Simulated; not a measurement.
Computed results, one entry a study.

```
! title: Re(0001) / 5.5 Å vacuum / Rh(111): current against voltage
! method: plane-wave DFT, PBE, PAW files; density and current solved under bias between two reservoirs (Landauer), atoms on ideal sites; PAW set soft_1 (and 1 further level or step)
! program: unnamed code
! settings of one run: cutoff 420 eV, 8×8×1 k-mesh, Fermi-Dirac occupations, smearing width 0.1 eV, left face Re(0001), right face Rh(111), gap 5.5 A, plane to plane, PAW set soft 1
! cost: 1 run, 17 min in all on 4 threads of Arm Neoverse V1, shared host (the runs of this entry)
! notes: The program’s warnings: xc potential rough in thin density. Spin-orbit coupling is left out, which matters for Re.
! conductance at 0 V: 2.4e13 S/m²
! current density at -1 V: -3.99e13 A/m²
! current density at -0.5 V: -2.03e13 A/m²
! current density at 0.5 V: 2.26e13 A/m²
! current density at 1 V: 4.75e13 A/m²
! voltage drop at 1 V: 0.969 V
CELL_PARAMETERS angstrom
2.76080 0.00000 0.00000
-1.38040 2.39092 0.00000
0.00000 0.00000 64.70735
ATOMIC_POSITIONS crystal
Re 0.33333 0.66667 0.10818
Re 0.66667 0.33333 0.14263
Re 0.33333 0.66667 0.17708
Re 0.66667 0.33333 0.21153
Re 0.33333 0.66667 0.24598
Re 0.66667 0.33333 0.28042
Re 0.33333 0.66667 0.31487
Re 0.66667 0.33333 0.34932
Re 0.33333 0.66667 0.38377
Re 0.66667 0.33333 0.41822
Re 0.33333 0.66667 0.45267
Rh 0.00000 0.00000 0.53767
Rh 0.33333 0.66667 0.56986
Rh 0.66667 0.33333 0.60206
Rh 0.00000 0.00000 0.63425
Rh 0.33333 0.66667 0.66645
Rh 0.66667 0.33333 0.69865
Rh 0.00000 0.00000 0.73084
Rh 0.33333 0.66667 0.76304
Rh 0.66667 0.33333 0.79523
Rh 0.00000 0.00000 0.82743
Rh 0.33333 0.66667 0.85962
Rh 0.66667 0.33333 0.89182
```

[Logs are printed without paths, hosts, clocks, repeated set-up lines and the standing remarks that a program may print on its own settings, such as how far it seeks lower states.]

[Hosts, paths, dates, database ids (printed as entryN), source tags and the programs' standing remarks are cut or masked in the printed files.]
